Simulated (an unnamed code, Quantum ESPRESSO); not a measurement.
# The work function of Rh(111), 5 layers, one monolayer of H on hcp sites, level by level, part 3 of 7

How much energy does it take to lift an electron out of Rh(111), 5 layers, one monolayer of H on hcp sites, and how far do the settings matter?

Quantum ESPRESSO 7.5; plane-wave DFT, PBE, GBRV ultrasoft pseudopotentials; geometry and cross-check by the unnamed code with PAW datasets.

So far. Step 4 (Potential by pp.x): The vacuum is flat to 0.2 meV/Å, so its level is well defined. Inside the slab the curve depends on the local part of the pseudopotentials; only the vacuum level has a meaning of its own. Step 5 (Planar and running averages): Where the running mean is not flat inside, average.x's window, rounded to the grid, doesn't match the spacings there.

**6. Valence density**

The density shows how far the electrons spill into the vacuum.

File rho.in:

```
&inputpp
  prefix = 'scf'
  outdir = './out'
  filplot = 'rho.dat'
  plot_num = 0
/
```

Started as:

```console
$ OMP_NUM_THREADS=1 mpirun -n 4 pp.x -in rho.in > rho.out
```

Output:

```text
[banner, memory and clock lines left out]
Program POST-PROC v.7.5 starts

          URL

     ./out/scf.save/

     IMPORTANT: XC functional enforced from input :
     Exchange-correlation= PBE
                           (   1   4   3   4   0   0   0)
     Any further DFT definition will be discarded
     Please, verify this is what you really want

     negative rho (up, down):  3.074E-01 0.000E+00

     Adding external electric field

     Computed dipole along edir(3) :
        Dipole               -0.0021 Ry au,         -0.0052 Debye
        Dipole field         -0.0000 Ry au,

        Potential amp.        0.0022 Ry
        Total length         50.3890 bohr

     Calling punch_plot, plot_num =   0
     Writing data to file  rho.dat
     Message from routine chdens:
     namelist plot not found or invalid, exiting
```

Numbers from this step:

- electrons by integration: 76.00 e

The valence density, planar mean oscillates, so the rows of the table below give means over windows of 2.2 Å about each position, cut where the curve ends. Its maxima inside the range that stand out by 2 % of the span (Å: e/Å³): 8.1: 1.91, 8.4: 1.91, 10.3: 1.92, 10.6: 1.92, 12.5: 1.92, 12.8: 1.92, 14.7: 1.92, 15.0: 1.91, 17.0: 1.91, 17.4: 1.93. Its minima: 8.3: 1.85, 9.4: 0.325, 10.5: 1.87, 11.6: 0.324, 12.7: 1.86, 13.8: 0.315, 14.9: 1.85, 16.0: 0.296, 17.1: 1.87.

Mean over planes. Valence density, planar mean against z; means over each step:

| z (Å) | valence density, planar mean (e/Å³) |
| --- | --- |
| 3.30 | 1.4e-5 |
| 5.50 | 0.00460 |
| 7.70 | 0.933 |
| 9.90 | 1.09 |
| 12.10 | 1.09 |
| 14.30 | 1.08 |
| 16.50 | 1.06 |
| 18.70 | 0.256 |
| 20.90 | 4.9e-4 |
| 23.10 | 0 |

Valence density in the ca plane at fractional y = 0.667, with atoms of Rh and H within 0.2 Å of it. It is the smooth field of the valence electrons, not physical close to the nuclei.

Ten steps, logarithmic in the rise over the least value, from '0' (0.0 e/Å³) to '9' (6.8 e/Å³), each cell a mean:
```
34443334443357886434444432000000000000000000
33333223333369998533344542100000000000000000
33332223333369799533345653100000000000000000
33433233443368998433344542000000000000000000
34544334554346876434554431000000000000000000
45664345665334444335665321000000000000000000
46765446765333443335675321000000000000000000
45664345654334554335665321000000000000000000
```
Columns run along c (16.0 Å, from fractional 0.35 to 0.92 of the cell), rows up along a (2.7 Å). Atoms in or near the plane, at fractional coordinates: Rh at (0.54, 0.67), H at (0.65, 0.67).

The density integrates to 76.000 electrons, as the 76 of the input ask.

**7. Projections on atomic orbitals**

Projections on atomic orbitals tell which layers and orbitals hold the states near the zero of energy.

File pdos.in:

```
&projwfc
  prefix = 'scf'
  outdir = './out'
  filpdos = 'pdos'
  Emin = -2.545
  Emax = 9.455
  DeltaE = 0.1
  ngauss = 0
  degauss = 0.01
/
```

Started as:

```console
$ OMP_NUM_THREADS=1 mpirun -n 4 projwfc.x -in pdos.in > pdos.out
```

Output:

```text
[banner, memory and clock lines left out]
Program PROJWFC v.7.5 starts

          URL

     ./out/scf.save/

     IMPORTANT: XC functional enforced from input :
     Exchange-correlation= PBE
                           (   1   4   3   4   0   0   0)
     Any further DFT definition will be discarded
     Please, verify this is what you really want

     negative rho (up, down):  3.074E-01 0.000E+00

     Adding external electric field

     Computed dipole along edir(3) :
        Dipole               -0.0021 Ry au,         -0.0052 Debye
        Dipole field         -0.0000 Ry au,

        Potential amp.        0.0022 Ry
        Total length         50.3890 bohr

     Gaussian broadening (read from input): ngauss,degauss=   0    0.010000

     Calling projwave ....
     one sub-group per band group will be used

     linear algebra parallelized on   4 procs

  Problem Sizes
  natomwfc =           61
  nx       =           31
  nbnd     =           46
  nkstot   =           74
  npwx     =         1342
  nkb      =          117

     Atomic states used for projection
     (read from pseudopotential files):

     state #   1: atom   1 (Rh ), wfc  1 (l=1 m= 1)
     state #   2: atom   1 (Rh ), wfc  1 (l=1 m= 2)
     state #   3: atom   1 (Rh ), wfc  1 (l=1 m= 3)
     state #   4: atom   1 (Rh ), wfc  2 (l=2 m= 1)
     state #   5: atom   1 (Rh ), wfc  2 (l=2 m= 2)
     state #   6: atom   1 (Rh ), wfc  2 (l=2 m= 3)
     state #   7: atom   1 (Rh ), wfc  2 (l=2 m= 4)
     state #   8: atom   1 (Rh ), wfc  2 (l=2 m= 5)
     state #   9: atom   1 (Rh ), wfc  3 (l=0 m= 1)
     state #  10: atom   1 (Rh ), wfc  4 (l=1 m= 1)
     state #  11: atom   1 (Rh ), wfc  4 (l=1 m= 2)
     state #  12: atom   1 (Rh ), wfc  4 (l=1 m= 3)
     state #  13: atom   2 (Rh ), wfc  1 (l=1 m= 1)
     state #  14: atom   2 (Rh ), wfc  1 (l=1 m= 2)
     state #  15: atom   2 (Rh ), wfc  1 (l=1 m= 3)
     state #  16: atom   2 (Rh ), wfc  2 (l=2 m= 1)
     state #  17: atom   2 (Rh ), wfc  2 (l=2 m= 2)
     state #  18: atom   2 (Rh ), wfc  2 (l=2 m= 3)
     state #  19: atom   2 (Rh ), wfc  2 (l=2 m= 4)
     state #  20: atom   2 (Rh ), wfc  2 (l=2 m= 5)
     state #  21: atom   2 (Rh ), wfc  3 (l=0 m= 1)
     state #  22: atom   2 (Rh ), wfc  4 (l=1 m= 1)
     state #  23: atom   2 (Rh ), wfc  4 (l=1 m= 2)
     state #  24: atom   2 (Rh ), wfc  4 (l=1 m= 3)
     state #  25: atom   3 (Rh ), wfc  1 (l=1 m= 1)
     state #  26: atom   3 (Rh ), wfc  1 (l=1 m= 2)
     state #  27: atom   3 (Rh ), wfc  1 (l=1 m= 3)
     state #  28: atom   3 (Rh ), wfc  2 (l=2 m= 1)
     state #  29: atom   3 (Rh ), wfc  2 (l=2 m= 2)
     state #  30: atom   3 (Rh ), wfc  2 (l=2 m= 3)
     state #  31: atom   3 (Rh ), wfc  2 (l=2 m= 4)
     state #  32: atom   3 (Rh ), wfc  2 (l=2 m= 5)
     state #  33: atom   3 (Rh ), wfc  3 (l=0 m= 1)
     state #  34: atom   3 (Rh ), wfc  4 (l=1 m= 1)
     state #  35: atom   3 (Rh ), wfc  4 (l=1 m= 2)
     state #  36: atom   3 (Rh ), wfc  4 (l=1 m= 3)
     state #  37: atom   4 (Rh ), wfc  1 (l=1 m= 1)
     state #  38: atom   4 (Rh ), wfc  1 (l=1 m= 2)
     state #  39: atom   4 (Rh ), wfc  1 (l=1 m= 3)
     state #  40: atom   4 (Rh ), wfc  2 (l=2 m= 1)
     state #  41: atom   4 (Rh ), wfc  2 (l=2 m= 2)
     state #  42: atom   4 (Rh ), wfc  2 (l=2 m= 3)
     state #  43: atom   4 (Rh ), wfc  2 (l=2 m= 4)
     state #  44: atom   4 (Rh ), wfc  2 (l=2 m= 5)
     state #  45: atom   4 (Rh ), wfc  3 (l=0 m= 1)
     state #  46: atom   4 (Rh ), wfc  4 (l=1 m= 1)
     state #  47: atom   4 (Rh ), wfc  4 (l=1 m= 2)
     state #  48: atom   4 (Rh ), wfc  4 (l=1 m= 3)
     state #  49: atom   5 (Rh ), wfc  1 (l=1 m= 1)
     state #  50: atom   5 (Rh ), wfc  1 (l=1 m= 2)
     state #  51: atom   5 (Rh ), wfc  1 (l=1 m= 3)
     state #  52: atom   5 (Rh ), wfc  2 (l=2 m= 1)
     state #  53: atom   5 (Rh ), wfc  2 (l=2 m= 2)
     state #  54: atom   5 (Rh ), wfc  2 (l=2 m= 3)
     state #  55: atom   5 (Rh ), wfc  2 (l=2 m= 4)
     state #  56: atom   5 (Rh ), wfc  2 (l=2 m= 5)
     state #  57: atom   5 (Rh ), wfc  3 (l=0 m= 1)
     state #  58: atom   5 (Rh ), wfc  4 (l=1 m= 1)
     state #  59: atom   5 (Rh ), wfc  4 (l=1 m= 2)
     state #  60: atom   5 (Rh ), wfc  4 (l=1 m= 3)
     state #  61: atom   6 (H  ), wfc  1 (l=0 m= 1)

[... projections of each state ...]
Lowdin Charges:

     Atom #   1: total charge =  14.9771, s =  0.3373,
     Atom #   1: total charge =  14.9771, p =  6.7785, pz=  2.1850, px=  2.2967, py=  2.2967,
     Atom #   1: total charge =  14.9771, d =  7.8613, dz2=  1.5491, dxz=  1.6517, dyz=  1.6517, dx2-y2=  1.5043, dxy=  1.5043,
     Atom #   2: total charge =  14.9961, s =  0.2855,
     Atom #   2: total charge =  14.9961, p =  6.9346, pz=  2.3181, px=  2.3083, py=  2.3083,
     Atom #   2: total charge =  14.9961, d =  7.7759, dz2=  1.5209, dxz=  1.5731, dyz=  1.5731, dx2-y2=  1.5545, dxy=  1.5545,
     Atom #   3: total charge =  14.9797, s =  0.2829,
     Atom #   3: total charge =  14.9797, p =  6.9182, pz=  2.3081, px=  2.3051, py=  2.3051,
     Atom #   3: total charge =  14.9797, d =  7.7786, dz2=  1.4796, dxz=  1.5918, dyz=  1.5918, dx2-y2=  1.5577, dxy=  1.5577,
     Atom #   4: total charge =  14.9936, s =  0.2855,
     Atom #   4: total charge =  14.9936, p =  6.9163, pz=  2.3102, px=  2.3031, py=  2.3031,
     Atom #   4: total charge =  14.9936, d =  7.7918, dz2=  1.4796, dxz=  1.6161, dyz=  1.6161, dx2-y2=  1.5400, dxy=  1.5400,
     Atom #   5: total charge =  15.1446, s =  0.3120,
     Atom #   5: total charge =  15.1446, p =  6.9274, pz=  2.2384, px=  2.3445, py=  2.3445,
     Atom #   5: total charge =  15.1446, d =  7.9052, dz2=  1.7028, dxz=  1.6023, dyz=  1.6023, dx2-y2=  1.4989, dxy=  1.4989,
     Atom #   6: total charge =   0.8251, s =  0.8251,
     Atom #   6: total charge =   0.8251, p =  0.0000, pz=  0.0000, px=  0.0000, py=  0.0000,
     Atom #   6: total charge =   0.8251, d =  0.0000, dz2=  0.0000, dxz=  0.0000, dyz=  0.0000, dx2-y2=  0.0000, dxy=  0.0000,
     Spilling Parameter:   0.0011
```

This step gave:

```
spilling of the projection : 0.0011
```

Projected DOS an atom over height of the atomic layer and energy from the Fermi level. Columns are the atomic layers from the bottom up.

Ten even steps from '0' (0.00 states/eV) to '9' (2.51 states/eV), each cell a mean:
```
111110
566640
776750
754560
754560
845560
646460
744550
967770
788860
566450
455560
444550
564750
575620
278610
145300
011031
000052
000020
000000
000000
```
Columns: height of the atomic layer (Å) from 8.3 to 18.1 (not evenly spaced); rows upwards: energy from the Fermi level (eV) from -8.00 to 1.20.

The atomic orbitals miss 0.1 % of the occupied states; for empty states the projections can miss much more.

**8. Self-consistent run: open boundaries by the effective screening medium**

The effective screening medium with bc1 puts vacuum on both sides and removes the images along the normal. The slab must sit about z = 0, symmetry is kept, and the .esm1 file holds the planar potential.

File esm.in:

```
&control
  prefix = 'esm'
  outdir = './out'
  pseudo_dir = './pseudo'
  calculation = 'scf'
  tprnfor = .true.
/
&system
  ibrav = 0
  nat = 6
  ntyp = 2
  ecutwfc = 40
  ecutrho = 200
  occupations = 'smearing'
  smearing = 'mv'
  degauss = 0.02
  assume_isolated = 'esm'
  esm_bc = 'bc1'
/
&electrons
  conv_thr = 1e-07
  mixing_beta = 0.4
  electron_maxstep = 120
  mixing_mode = 'local-TF'
/
ATOMIC_SPECIES
  Rh  102.9055  rh_pbe_v1.4.uspp.F.UPF
  H   1.0080  h_pbe_v1.4.uspp.F.UPF
CELL_PARAMETERS angstrom
  2.68700576847903 -0.00000000002887 0.00000000000000
  1.34350288426451 2.32701525560373 0.00000000000000
  0.00000000000000 0.00000000000000 27.77572409170000
ATOMIC_POSITIONS crystal
  Rh  0.666666666667 0.666666666667 -0.176977465606
  Rh  -0.000000000000 -0.000000000000 -0.097990109006
  Rh  0.333333333333 0.333333333333 -0.019002752406
  Rh  0.666666666667 0.666666666667 0.060574963118
  Rh  -0.000000000000 -0.000000000000 0.142052762943
  H   0.666666666667 0.666666666667 0.176977465606
K_POINTS automatic
  12 12 1 0 0 0
```

Started as:

```console
$ OMP_NUM_THREADS=1 mpirun -n 4 pw.x -nk 4 -in esm.in > esm.out
```

Output:

```text
[banner, memory and clock lines left out]
Program PWSCF v.7.5 starts
[citation notice left out]

[...]
Message from routine setup:
[...]
bravais-lattice index     =            0
     lattice parameter (alat)  =       5.0777  a.u.
     unit-cell volume          =    1172.0060 (a.u.)^3
     number of atoms/cell      =            6
     number of atomic types    =            2
     number of electrons       =        76.00
     number of Kohn-Sham states=           46
     kinetic-energy cutoff     =      40.0000  Ry
     charge density cutoff     =     200.0000  Ry
     scf convergence threshold =      1.0E-07
     mixing beta               =       0.4000
     number of iterations used =            8  local-TF  mixing
     Exchange-correlation=  SLA  PW   PBX  PBC
                           (   1   4   3   4   0   0   0)

     Effective Screening Medium Method
     Boundary Conditions: Vacuum-Slab-Vacuum
     total charge in unit cell        =   0.0000
     grid points for fit at edges     =        4

[...]
PseudoPot. # 1 for Rh read from file:
     ./pseudo/rh_pbe_v1.4.uspp.F.UPF
     Pseudo is Ultrasoft + core correction, Zval = 15.0
     Generated by new atomic code, or converted to UPF format
     Using radial grid of  969 points,  7 beta functions with:
                l(1) =   0
                l(2) =   0
                l(3) =   1
                l(4) =   1
                l(5) =   2
                l(6) =   2
                l(7) =   2
     Q(r) pseudized with  8 coefficients,  rinner =    1.200   1.200   1.200
                                                       1.200   1.200

     PseudoPot. # 2 for H  read from file:
     ./pseudo/h_pbe_v1.4.uspp.F.UPF
     Pseudo is Ultrasoft, Zval =  1.0
     Generated by new atomic code, or converted to UPF format
     Using radial grid of  615 points,  2 beta functions with:
                l(1) =   0
                l(2) =   0
     Q(r) pseudized with  8 coefficients,  rinner =    0.700

     atomic species   valence    mass     pseudopotential
     Rh               15.00   102.90550     Rh( 1.00)
     H                 1.00     1.00800     H ( 1.00)

      6 Sym. Ops. (no inversion) found

[...]
number of k points=    19  Marzari-Vanderbilt smearing, width (Ry)=  0.0200
[...]
Dense  grid:    56109 G-vectors     FFT dimensions: (  24,  24, 240)

     Smooth grid:    39961 G-vectors     FFT dimensions: (  24,  24, 216)

     Initial potential from superposition of free atoms

     starting charge      73.4995, renormalised to      76.0000

     negative rho (up, down):  3.006E-01 0.000E+00
     Starting wfcs are   61 randomized atomic wfcs

     Self-consistent Calculation

     iteration #  1     ecut=    40.00 Ry     beta= 0.40
     Davidson diagonalization with overlap
     ethr =  1.00E-02,  avg # of iterations =  1.9

     negative rho (up, down):  3.041E-01 0.000E+00

     total energy              =    -856.33763099 Ry
     estimated scf accuracy    <      75.12318562 Ry

     iteration #  2     ecut=    40.00 Ry     beta= 0.40
[...]
negative rho (up, down):  3.095E-01 0.000E+00

[...]
total energy              =    -857.02930663 Ry
     estimated scf accuracy    <       6.48633144 Ry

     iteration #  3     ecut=    40.00 Ry     beta= 0.40
[...]
negative rho (up, down):  3.192E-01 0.000E+00

[...]
total energy              =    -856.86413834 Ry
     estimated scf accuracy    <       0.94021436 Ry

     iteration #  4     ecut=    40.00 Ry     beta= 0.40
[...]
negative rho (up, down):  3.222E-01 0.000E+00

[...]
total energy              =    -856.95386912 Ry
     estimated scf accuracy    <       0.40259143 Ry

     iteration #  5     ecut=    40.00 Ry     beta= 0.40
[...]
negative rho (up, down):  3.226E-01 0.000E+00

[...]
total energy              =    -857.04248317 Ry
     estimated scf accuracy    <       0.09488098 Ry

     iteration #  6     ecut=    40.00 Ry     beta= 0.40
[...]
c_bands:  1 eigenvalues not converged
[...]
negative rho (up, down):  3.214E-01 0.000E+00

[...]
total energy              =    -857.07654924 Ry
     estimated scf accuracy    <       0.04369833 Ry

[...]
iteration # 31     ecut=    40.00 Ry     beta= 0.40
[...]
negative rho (up, down):  3.078E-01 0.000E+00

[...]
total energy              =    -857.08788838 Ry
     estimated scf accuracy    <       0.00000024 Ry

     iteration # 32     ecut=    40.00 Ry     beta= 0.40
[...]
negative rho (up, down):  3.078E-01 0.000E+00

[...]
total energy              =    -857.08792094 Ry
     estimated scf accuracy    <       0.00000012 Ry

     iteration # 33     ecut=    40.00 Ry     beta= 0.40
[...]
negative rho (up, down):  3.078E-01 0.000E+00

[...]
total energy              =    -857.08793959 Ry
     estimated scf accuracy    <       0.00000011 Ry

     iteration # 34     ecut=    40.00 Ry     beta= 0.40
[...]
negative rho (up, down):  3.077E-01 0.000E+00

[...]
End of self-consistent calculation

          k = 0.0000 0.0000 0.0000 (  4977 PWs)   bands (ev):

   -52.2286 -51.9518 -51.7249 -51.6648 -51.6648 -51.6152 -51.6152 -51.5372
   -51.5372 -51.4384 -51.4384 -51.3685 -51.2990 -51.2261 -51.2261 -13.4454
   -12.6216 -11.6120 -11.2111 -10.8505  -8.6229  -8.4129  -8.2817  -8.2200
    -8.2200  -8.1002  -8.1002  -7.9959  -7.9959  -7.8594  -7.8594  -7.6597
    -7.5948  -7.5948  -6.1982  -6.1982  -6.0804  -6.0804  -6.0475  -5.6893
    -5.6893  -5.1274  -5.1274  -4.7313  -4.7313  -4.4209

          k = 0.0000 0.0962 0.0000 (  4925 PWs)   bands (ev):

   -52.2165 -51.9499 -51.7361 -51.6965 -51.6757 -51.6473 -51.6235 -51.5751
   -51.5460 -51.4771 -51.4472 -51.3637 -51.2963 -51.2627 -51.2350 -13.2276
   -12.3903 -11.3910 -11.0044 -10.6307  -8.7745  -8.5772  -8.4324  -8.3076
    -8.1472  -8.0804  -8.0417  -7.9699  -7.9616  -7.8184  -7.7951  -7.6867
    -7.6047  -7.4315  -6.7888  -6.3843  -6.3834  -6.0451  -6.0185  -5.7546
    -5.6837  -5.2558  -5.1220  -4.7168  -4.2566  -3.1652

[...]
the Fermi energy is    -5.1746 ev

!    total energy              =    -857.08797408 Ry
     estimated scf accuracy    <       0.00000005 Ry
     smearing contrib. (-TS)   =       0.00133096 Ry
     internal energy E=F+TS    =    -857.08930505 Ry

     The total energy is F=E-TS. E is the sum of the following terms:
     one-electron contribution =   22516.22350023 Ry
     hartree contribution      =  -11262.75251797 Ry
     xc contribution           =    -150.37254914 Ry
     ewald contribution        =  -11960.18773817 Ry

     convergence has been achieved in  34 iterations

     negative rho (up, down):  3.077E-01 0.000E+00

     Forces acting on atoms (cartesian axes, Ry/au):

     atom    1 type  1   force =     0.00000000    0.00000000    0.00321684
     atom    2 type  1   force =     0.00000000    0.00000000   -0.00674349
     atom    3 type  1   force =     0.00000000    0.00000000    0.00369067
     atom    4 type  1   force =     0.00000000    0.00000000    0.00050074
     atom    5 type  1   force =     0.00000000    0.00000000   -0.00053548
     atom    6 type  2   force =    -0.00000000   -0.00000000    0.00017339

     Total force =     0.008367     Total SCF correction =     0.001722
     SCF correction compared to forces is large: reduce conv_thr to get better values

[...]
```

This step gave:

| Quantity | Value |
| --- | --- |
| free energy | -11661.2760 eV |
| Fermi energy | -5.175 eV |
| vacuum line at the lower end of the cell, over the Fermi level | 5.172 eV |
| vacuum line at the upper end of the cell, over the Fermi level | 5.178 eV |

The potential energy, planar mean oscillates, so the rows of the table below give means over windows of 2.2 Å about each position, cut where the curve ends. Its maxima inside the range that stand out by 2 % of the span (Å: eV): -3.8: -0.617, -1.6: -0.833, 0.6: -0.656, 2.8: -0.127. Its minima: -4.9: -18.8, -2.8: -19.1, -0.6: -19.1, 1.7: -19.1, 3.9: -19.2.

Electrostatic potential energy of an electron; zero at the Fermi level. Table of potential energy, planar mean by z; means over each step:

z (Å), potential energy, planar mean (eV) and a bar from the least value:
```
   -12.79        5.2 ##############################
   -10.59        5.2 ##############################
    -8.39        5.2 ##############################
    -6.19       -0.7 ##################
    -3.99       -9.8 
    -1.79      -10.0 
     0.41       -9.8 
     2.61       -9.2 ##
     4.81       -6.3 #######
     7.01        5.1 ##############################
     9.21        5.2 ##############################
    11.41        5.2 ##############################
    13.61        5.2 ##############################
```

The vacuum levels are read from the outermost 0.7 Å of the cell on either side.

The run needed 34 iterations to bring the estimated error under 1e-07 Ry; the largest force on any atom, held or free, is 0.17 eV/Å.

The upper level is 5.178 eV against 5.197 eV from the periodic run.

(Part 3 of 7 ends here.)

[Logs are printed without paths, hosts, clocks, repeated set-up lines and the standing remarks that a program may print on its own settings, such as how far it seeks lower states.]

[Hosts, paths, dates, database ids (printed as entryN), source tags and the programs' standing remarks are cut or masked in the printed files.]

[Maps of the electrostatic potential energy from the unnamed code leave out the sawtooth potential of an applied field or a dipole correction, so their vacuum need not be flat; planar profiles and work functions include it.]
